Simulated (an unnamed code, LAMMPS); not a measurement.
# Amorphous carbon (208 atoms) in motion, part 2 of 2

Wanted: a short trajectory of amorphous carbon (208 atoms) with its pair distributions.

unnamed code; Kohn-Sham DFT, PBE, PAW (set soft_2), plane waves.

The cell: 208 C. The quench rate of 200 K/ps is many orders above laboratory rates. The network of bonds at the start is that of the classical potential that made the cell. The Brillouin zone is sampled at Γ only, in a cell whose shortest periodic width is 12 Å.

So far. Step 4 (Dynamics started at 300 K): Over the second half of 110 fs the temperature averages 757 K with swings of 28 K r.m.s. The conserved energy stays within 0.55 meV/atom, peak to peak. The atoms reach a mean square displacement of 0.14 Å² at the end; the farthest move is 1.46 Å. The mean temperature of 757 K lies well off the 300 K of the input, so the thermostat hasn't yet brought the run to equilibrium.

**6. Single point at the last frame**

The last frame is solved once more, with the analyses that the dynamics left out.

input.yaml reads:

```yaml
crystal:
  lattice:
    - [11.6422, 0.0, 0.0]
    - [0.0, 11.6422, 0.0]
    - [0.0, 0.0, 11.6422]
  atoms:
    - { symbol: C, position: [0.01458, 0.82487, 0.16247] }
    - { symbol: C, position: [0.38758, 0.12091, 0.99984] }
    - { symbol: C, position: [0.34541, 0.21238, 0.67713] }
    - { symbol: C, position: [0.88465, 0.0611, 0.2569] }
    - { symbol: C, position: [0.13696, 0.87666, 0.17202] }
    - { symbol: C, position: [0.81768, 0.77469, 0.75988] }
    - { symbol: C, position: [0.75614, 0.39436, 0.10562] }
    - { symbol: C, position: [0.84347, 0.33291, 0.38139] }
    - { symbol: C, position: [0.88249, 0.97111, 0.53066] }
    - { symbol: C, position: [0.96531, 0.42992, 0.54083] }
    - { symbol: C, position: [0.6579, 0.04357, 0.9543] }
    - { symbol: C, position: [0.15287, 0.25409, 0.07229] }
    - { symbol: C, position: [0.62839, 0.40664, 0.80305] }
    - { symbol: C, position: [0.38511, 0.88193, 0.43916] }
    - { symbol: C, position: [0.39258, 0.85853, 0.66148] }
    - { symbol: C, position: [0.17285, 0.63498, 0.49724] }
    - { symbol: C, position: [0.05399, 0.81624, 0.42589] }
    - { symbol: C, position: [0.13294, 0.83656, 0.52275] }
    - { symbol: C, position: [0.05066, 0.92779, 0.3585] }
    - { symbol: C, position: [0.42177, 0.41318, 0.75358] }
    - { symbol: C, position: [0.55392, 0.3578, 0.07049] }
    - { symbol: C, position: [0.56642, 0.17928, 0.58718] }
    - { symbol: C, position: [0.56131, 0.52941, 0.38839] }
    - { symbol: C, position: [0.30239, 0.17236, 0.46456] }
    - { symbol: C, position: [0.67591, 0.80473, 0.55222] }
    - { symbol: C, position: [0.61114, 0.64819, 0.39775] }
    - { symbol: C, position: [0.56046, 0.11065, 0.69744] }
    - { symbol: C, position: [0.73021, 0.64718, 0.36287] }
    - { symbol: C, position: [0.14659, 0.80382, 0.74544] }
    - { symbol: C, position: [0.84526, 0.7305, 0.02189] }
    - { symbol: C, position: [0.10354, 0.25011, 0.46708] }
    - { symbol: C, position: [0.92431, 0.96471, 0.76825] }
    [... 170 atom lines left out ...]
    - { symbol: C, position: [0.02018, 0.10954, 0.08649] }
    - { symbol: C, position: [0.31844, 0.01916, 0.81518] }
    - { symbol: C, position: [0.13001, 0.55566, 0.31323] }
    - { symbol: C, position: [0.94057, 0.65068, 0.51832] }
    - { symbol: C, position: [0.48765, 0.54926, 0.91583] }
    - { symbol: C, position: [0.34187, 0.5034, 0.70149] }
kpoints:
  mp_grid: { grid: [1, 1, 1] }
hamiltonian:
  xc: pbe
scf:
  occupations: { method: fermi_dirac, width: 0.025 }
output:
  forces: true
  stress: true
  populations: true
  dos:
    method: { smearing: { sigma: 0.08 } }
    de: 0.1
    projected: { site_lists: { C: [C] } }
  eigenvalues: true
  write_density: true
  write_potential: true
  volumetric_format: npy
```

Started as:

```
> dft run input.yaml --threads 4 --pin off --max-ram 8192MiB --backend cpu --events-out ev --progress --plain --runs-dir out
```

It took 60 s on 4 threads of Arm Neoverse V2, shared host; peak memory 2.6 GiB; 3.9 min of CPU time.

The run gave:

```yaml
free_energy: -52001.6246 eV
free_energy_per_atom: -250.0078 eV/atom
scf_cycles: 15
pressure: -4.326 GPa
r_m_s_force_component: 1.381 eV/Å
longest_force: 6.834 eV/Å
fermi_energy: 9.071 eV
levels_partly_filled_by_over_2_per_cent: 4
spilling_of_the_projection: 0.007091
```

Neighbours are counted within 1.85 Å (C-C), the cutoffs taken from the dynamics.

Length of the force by element and coordination:

```
element  coordination  atoms  mean length of the force (eV/Å)  spread  least  most
      C           all    208                             2.15    1.05  0.253  6.83
      C             2      1                             5.11       0   5.11  5.11
      C             3    160                             2.14    1.04  0.253  6.83
      C             4     47                             2.12   0.996  0.457  5.20
```

The mean of these charges, 0.028 e, is only the charge that the projection spills.

Löwdin charges by element and coordination (they lack the spilled electrons, 0.028 e an atom on average):

```csv
element,coordination,atoms,mean charge (e),spread,least,most
C,all,208,0.0284,0.0262,-0.0862,0.106
C,2,1,-0.0438,0,-0.0438,-0.0438
C,3,160,0.0242,0.0269,-0.0862,0.106
C,4,47,0.0441,0.0121,0.0187,0.0676
```

Density of states as counts of states in windows of 1 eV (from the Fermi level), total and the larger projections:

```csv
from (eV),to (eV),total,C p,C s
-10,-9,45.1,37.1,7.6
-9,-8,57.9,50.7,6.8
-8,-7,62.0,56.1,5.5
-7,-6,64.6,59.7,4.6
-6,-5,62.7,58.8,3.7
-5,-4,57.6,54.3,3.1
-4,-3,47.7,45.2,2.3
-3,-2,41.5,39.3,2.0
-2,-1,39.4,37.1,2.0
-1,0,35.1,32.6,2.0
0,1,33.0,30.3,2.2
1,2,35.6,32.2,2.5
2,3,33.3,29.6,2.7
3,4,34.6,29.6,3.5
4,5,30.8,25.0,4.1
```

The curve was stored every 0.100 eV, coarse against its broadening of 0.08 eV, so these counts are rough.

Between -21 and -10 eV lie 320 more states.

The levels nearest the highest filled one (over half full), pooled over k-points and spins:

```
level less the highest filled one (eV)  occupation
                                -0.301           2
                                -0.272           2
                                -0.182        2.00
                                -0.142        2.00
                               -0.0447        1.86
                                     0        1.37
                                 0.048       0.482
                                0.0631       0.296
                                 0.276           0
                                 0.281           0
                                 0.405           0
                                 0.424           0
```

Valence density in the ab plane at fractional z = 0.086, with atoms of C within 0.2 Å of it. It is the smooth field of the valence electrons, not physical close to the nuclei.

Values in e/Å³, 13 rows by 16 columns, each cell a mean:
```
1.2 0.4 0.2 0.3 0.9 1.3 0.7 0.9 1.6 0.9 0.1 0.1 0.5 1.5 1.5 1.5
0.8 0.2 0.7 1.5 1.2 0.8 1.4 1.5 0.7 0.3 0.1 0.1 0.2 0.4 0.6 1.2
0.3 0.2 0.3 1.2 0.8 0.2 0.7 1.2 0.3 0.1 0.3 0.3 0.3 0.5 0.3 0.2
0.8 0.6 0.6 1.5 1.0 0.2 0.4 1.3 0.8 0.7 0.9 0.5 0.8 1.4 0.5 0.3
1.3 1.1 0.7 0.8 0.4 0.1 0.3 1.5 1.6 1.6 1.3 0.3 0.2 0.3 0.1 0.3
0.2 0.2 0.1 0.1 0.1 0.3 0.7 0.8 0.4 0.4 1.1 0.5 0.1 0.1 0.1 0.1
0.0 0.0 0.0 0.1 0.3 1.3 1.5 0.5 0.1 0.3 1.2 0.9 0.4 0.7 0.8 0.2
0.0 0.0 0.1 0.1 0.4 1.6 1.3 0.8 0.9 1.2 1.4 1.7 1.6 1.5 1.3 0.3
0.1 0.2 0.5 0.6 1.1 1.6 1.0 0.6 1.2 1.2 0.4 0.6 1.0 0.4 0.2 0.1
0.3 0.7 1.5 1.3 0.7 0.3 0.2 0.3 0.6 0.6 0.2 0.5 1.3 0.7 0.1 0.1
1.0 0.8 0.5 0.3 0.2 0.2 0.3 1.2 1.2 0.3 0.3 0.6 1.0 0.7 0.2 0.3
1.8 0.8 0.1 0.1 0.8 1.2 0.6 0.7 0.8 0.3 0.7 1.3 0.5 0.2 0.1 0.6
1.3 0.7 0.1 0.1 0.8 1.4 0.4 0.2 0.8 0.5 0.2 0.3 0.3 0.6 0.3 0.4
```
Columns run along a (11.6 Å), rows up along b (11.6 Å). Atoms in or near the plane, at fractional coordinates: C at (0.15, 0.25), C at (0.55, 0.36), C at (0.32, 0.06), C at (0.43, 0.87), C at (0.84, 0.95), C at (0.87, 0.43), C at (0.34, 0.36), C at (0.48, 0.65), C at (0.53, 0.95), C at (0.96, 0.91), C at (0.21, 0.85), C at (0.36, 0.48), C at (0.48, 0.16), C at (0.60, 0.65) and more.

Electrostatic potential energy in the ab plane at fractional z = 0.086, with atoms of C within 0.2 Å of it. With pseudopotentials it is smooth inside the atoms' cores, unlike the true potential.

Values in eV, 13 rows by 16 columns, each cell a mean:
```
-10   7  10   7  -7 -24   0  -2 -45 -14  11  11   2 -43 -19 -30
 -3   9   1 -36 -13  -1 -28 -33   2   9  12  12  10   3   3 -23
  8  10   6 -13   0  10   0 -11   8  11   8   7   9   7  10  10
 -5   0   4 -30 -19  10   7 -13  -2  -4  -2   4   0  -8   6   8
-26 -15   1   0   6  12   8 -35 -28 -34 -19   8  10  10  11   8
 10  11  12  12  12   7   2   1   7   6  -7   1  12  12  12  12
 13  13  13  12   8 -28 -31   6  11   7 -16  -4   7  -2 -11  10
 13  13  13  12   6 -26 -14  -3  -6 -14 -27 -24 -36 -22 -32   8
 12  10   3   4  -5 -34  -9   3 -17 -24   7   3  -9   6  10  12
  8   0 -40 -16  -1   8  11   9   4   5  11   5 -10   3  12  12
 -8   0   2   8  11  10   8 -29 -22   8   8   2  -6  -3  11   8
-47  -7  12  12  -5 -24   3  -4  -3   8   3 -10   5  11  12   0
-12   2  12  12  -6 -26   4   9  -1   5   9   8   8   2   7   7
```
Columns run along a (11.6 Å; values clipped at the 3rd and 97th percentile), rows up along b (11.6 Å). Atoms in or near the plane, at fractional coordinates: C at (0.15, 0.25), C at (0.55, 0.36), C at (0.32, 0.06), C at (0.43, 0.87), C at (0.84, 0.95), C at (0.87, 0.43), C at (0.34, 0.36), C at (0.48, 0.65), C at (0.53, 0.95), C at (0.96, 0.91), C at (0.21, 0.85), C at (0.36, 0.48), C at (0.48, 0.16), C at (0.60, 0.65) and more.

Löwdin charges run from -0.09 to +0.11 e, about a mean that is the spilled charge alone. Within 0.4 eV of the Fermi level the largest share is C p (94 % of the projected weight).

The surroundings of C43, which has 4 bonded neighbours where the commonest count for C is 3, nearest first, numbered as they follow in the input and with coordinates relative to it.

| atom | x | y | z | distance (Å) | bonds | Löwdin charge (e) | Fx | Fy | Fz (eV/Å) |
| --- | --- | --- | --- | --- | --- | --- | --- | --- | --- |
| C43 | 0.00 | 0.00 | 0.00 | 0.00 | 4 | 0.05 | -0.32 | -0.44 | 1.06 |
| C25 | 1.11 | 0.79 | -0.48 | 1.44 | 3 | 0.03 | 0.37 | 0.59 | 0.04 |
| C168 | -0.66 | -0.14 | -1.38 | 1.54 | 3 | 0.02 | 0.55 | -1.45 | 0.32 |
| C178 | 0.33 | -1.43 | 0.55 | 1.57 | 3 | -0.02 | -1.08 | -1.38 | -1.54 |
| C145 | -0.82 | 0.95 | 0.99 | 1.60 | 3 | 0.02 | 1.06 | -2.50 | -1.35 |
| C199 | 0.44 | 1.91 | -1.20 | 2.30 | 3 | 0.03 | 0.67 | -0.76 | 0.41 |
| C89 | -2.17 | -0.91 | -0.56 | 2.42 | 3 | 0.04 | 0.59 | 2.35 | 0.34 |
| C108 | -0.76 | 1.29 | -1.94 | 2.45 | 4 | 0.03 | 0.31 | 0.33 | -0.03 |
| C141 | -2.35 | -0.17 | 0.78 | 2.48 | 3 | 0.03 | 0.44 | -0.76 | 0.20 |
| C110 | 2.41 | 0.47 | -0.54 | 2.51 | 3 | 0.03 | -0.13 | 1.07 | 0.16 |
| C26 | 0.35 | -1.03 | -2.28 | 2.53 | 3 | 0.00 | 0.05 | -2.34 | 1.13 |
| C138 | -0.48 | -2.52 | 0.04 | 2.57 | 3 | 0.02 | 0.38 | -0.61 | -1.12 |
| C131 | -0.15 | 1.75 | 1.97 | 2.64 | 3 | 0.03 | 0.18 | 1.48 | 2.34 |
| C160 | 1.45 | -1.70 | 1.53 | 2.71 | 4 | 0.05 | -0.52 | 0.68 | 0.34 |
| C15 | -2.19 | 1.42 | 0.79 | 2.73 | 4 | 0.06 | -2.26 | -0.96 | 0.91 |

The column of bonds counts only the pairs C-C within 1.85 Å; other neighbours, such as metal atoms beside each other in a compound, aren't counted, and periodic images can show an atom twice.

**7. Outcome**

```yaml
mean_temperature_second_half: 756.9 K
temperature_swing_second_half: 28.21 K
slope_of_the_conserved_energy_against_time_by_least_squares: -2.377 meV/atom/ps
free_energy_per_atom: -250.0078 eV/atom
pressure: -4.326 GPa
r_m_s_force_component: 1.381 eV/Å
wall_time_of_the_3_dft_runs: 36 min
```

**Reading.** Over the second half of 110 fs the temperature averages 757 K with swings of 28 K r.m.s. The conserved energy stays within 0.55 meV/atom, peak to peak. The mean temperature of 757 K lies well off the 300 K of the input, so the thermostat hasn't yet brought the run to equilibrium. The count of bonds goes from 326 in the first frame to 335 in the last, by one set of cutoffs: 5 pairs passed out of them and 14 came within. The run spans 0.11 ps, too short for its means to be equilibrium values. With the cutoffs above, 77 % of C atoms have 3 bonded neighbours. Read as hybridisation, 23 % of the carbon is sp3 and 77 % sp2.

Counting bands leaves a spacing of only 0.048 eV (at Γ alone), which the smearing bridges: 4 levels are partly filled by over 2 %, so a gap, if any, is small at this level.

Caveats: The starting topology of bonds comes from the classical model; in DFT 5 of its 326 bonded pairs passed out of the cutoffs and 14 came within them. The stress is far from hydrostatic: its diagonal is -0.8, -6.6, -5.6 GPa, compression counted positive. The pressure of -4.3 GPa is that of one thermal frame at a volume set beforehand, without the kinetic term.

[Logs are printed without paths, hosts, clocks, repeated set-up lines and the standing remarks that a program may print on its own settings, such as how far it seeks lower states.]

[Hosts, paths, dates, database ids (printed as entryN), source tags and the programs' standing remarks are cut or masked in the printed files.]
